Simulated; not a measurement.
# Calculated records

```xyz
3
Lattice="3.093 0.000 0.000 -1.546 2.678 0.000 0.000 0.000 28.600" Properties=species:S:1:pos:R:3 subject="Ta2N monolayer: from the cell to its phonons" method="DFT PBE, scalar-relativistic, plane waves, PAW" program="unnamed code" settings_of_one_run="cutoff 420 eV, 18×18×1 k-mesh, 6×6×1 q-mesh, Methfessel-Paxton occupations, smearing width 0.2 eV" cost="5 runs, 25 min in all on 4 threads of Arm Neoverse V1, shared host (the runs of this entry)" notes="Values taken over the cell’s volume include its vacuum. The program’s warnings: eigensolver not converged, symmetry narrowed by fft grid and vibrations at or below zero. With no gap, or one that is small against the smearing, the frequencies hang on the k mesh and the smearing, most of all near Kohn anomalies. The phonon runs are without spin polarisation, although the cell has an odd electron count. In a sheet or slab the interpolated bending branch near Γ is rough, since the rotational sum rule isn’t imposed. Spin-orbit coupling is left out, which can matter for the heavy elements here. A phonon run warned that its eigensolver left some bands unconverged in a pass. The starting cell was built on a prototype and not taken from a measurement. These are harmonic frequencies at zero temperature: anharmonic shifts, linewidths and thermal expansion are left out." space_group_after_relaxation_within_0p01_a="P-3m1" area_per_atom="2.76 Å²" electronic_character="no gap on this mesh" highest_optical_mode_at_the_zone_centre_no_lo_to_term="563 cm⁻¹" lowest_optical_zone_centre_mode="112 cm⁻¹" lowest_mode_on_the_q_mesh_acoustic_modes_at_gamma_apart="29.5 cm⁻¹" highest_frequency_on_the_path_or_at_a_solved_wavevector="563 cm⁻¹" zero_point_energy_per_atom="46.6 meV" heat_capacity_at_300_k="21.2 J/(mol atoms K)" vibrational_entropy_at_300_k="30.1 J/(mol atoms K)" imaginary_modes_on_the_6x6x1_q_mesh="none"
N     0.000    0.000   10.000
Ta    0.000    1.786   11.168
Ta    1.546    0.893    8.832
```

[Logs are printed without paths, hosts, clocks, repeated set-up lines and the standing remarks that a program may print on its own settings, such as how far it seeks lower states.]

[Hosts, paths, dates, database ids (printed as entryN), source tags and the programs' standing remarks are cut or masked in the printed files.]
